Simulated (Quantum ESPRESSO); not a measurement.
Records of electronic-structure calculations.

```
! title: Sc(0001): thickness series by an ASE script
! method: plane-wave DFT, PBE, GBRV ultrasoft pseudopotentials (and 1 further level or step)
! program: Quantum ESPRESSO 7.5
! settings of one run: cutoff 40 Ry, smearing, Marzari-Vanderbilt smearing, smearing width 0.02 Ry, SCF threshold 1.00e-7, metal on, maxstep 100, builder hcp0001, a 3.31, (2, 4, 6, 8) layers, vacuum 7.5, k 12, k2 12, c 5.27614, gbrv-pbe-1.5 potentials, 12×12×1 k-mesh, assume isolated esm, esm bc bc1
! cost: 2 runs, 20 min in all on 4 MPI ranks of Arm Neoverse V2, shared host (the runs of this entry)
! notes: The slabs are cut from the bulk at the tabulated lattice constant and not relaxed; the surface energy comes from a straight line through the energies of all but the thinnest slab.
! work function of the thickest slab, PBE, GBRV ultrasoft: 3.58 eV
! unrelaxed surface energy, PBE, GBRV ultrasoft: 1.28 J/m²
! work function of the thickest slab, PBE, SSSP efficiency: 3.58 eV
! unrelaxed surface energy, PBE, SSSP efficiency: 1.28 J/m²
CELL_PARAMETERS angstrom
3.31000 0.00000 0.00000
1.65500 2.86654 0.00000
0.00000 0.00000 33.46649
ATOMIC_POSITIONS crystal
Sc 0.66667 0.66667 0.22410
Sc 0.00000 0.00000 0.30293
Sc 0.66667 0.66667 0.38176
Sc 0.00000 0.00000 0.46059
Sc 0.66667 0.66667 0.53941
Sc 0.00000 0.00000 0.61824
Sc 0.66667 0.66667 0.69707
Sc 0.00000 0.00000 0.77590
```

[Logs are printed without paths, hosts, clocks, repeated set-up lines and the standing remarks that a program may print on its own settings, such as how far it seeks lower states.]

[Hosts, paths, dates, database ids (printed as entryN), source tags and the programs' standing remarks are cut or masked in the printed files.]

[Maps of the electrostatic potential energy from the unnamed code leave out the sawtooth potential of an applied field or a dipole correction, so their vacuum need not be flat; planar profiles and work functions include it.]
